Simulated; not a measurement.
Rows from a G0W0 calculation on Ga2Se3 (alpha (ferroelectric) quintuple layer) (G0W0 on PBE, plane waves, PAW; PAW set soft_1; 6×6×1 mesh, 546 empty bands, screening to 65 eV, PAW set soft_1 files), in eV. Spin-orbit coupling is left out.

| row | k | band | start | Σx | Σc at the solution | Vxc |
| --- | --- | --- | --- | --- | --- | --- |
| A | Γ | c1 | -4.566 | -10.481 | -2.881 | -13.964 |
| B | Γ | v1 | -5.690 | -17.809 | 1.873 | -15.460 |
| C | (0.000, 0.167, 0.000) | c1 | -3.605 | -11.018 | -3.149 | -14.838 |
| D | (0.000, 0.167, 0.000) | v1 | -5.495 | -17.836 | 1.784 | -15.598 |
| E | (0.000, 0.167, 0.000) | c2 | -2.891 | -10.317 | -3.480 | -14.434 |
| F | Γ | c2 | -3.626 | -10.488 | -3.236 | -14.374 |

Give the quasiparticle energies and the shift of each level.

The quasiparticle equation reads E = start + Σx + Σc(E) − Vxc.

| row | E (eV) | shift (eV) |
| --- | --- | --- |
| A | -3.965 | +0.601 |
| B | -6.165 | −0.475 |
| C | -2.934 | +0.671 |
| D | -5.948 | −0.453 |
| E | -2.254 | +0.637 |
| F | -2.976 | +0.650 |

The gap over the computed points goes from 0.93 eV to 1.98 eV.

Limits: not at the basis limit; coarse mesh for a sheet; no spin-orbit coupling.

Cost of the run (G0W0, PBE, Ga2Se3, 5 atoms, k-mesh 6×6×1, cutoff 420 eV, 546 empty bands, screening cutoff 65 eV, contour deformation): 11 min of wall time on 4 threads of Arm Neoverse V1, shared host.

[Runs of the session that timed out or met a known fault of the program may be left out.]

[Cells called generated may have been cut or substituted from an entry of the Crystallography Open Database or the Materials Project.]

[Hosts, paths, dates, database ids (printed as entryN), source tags and the programs' standing remarks are cut or masked in the printed files.]
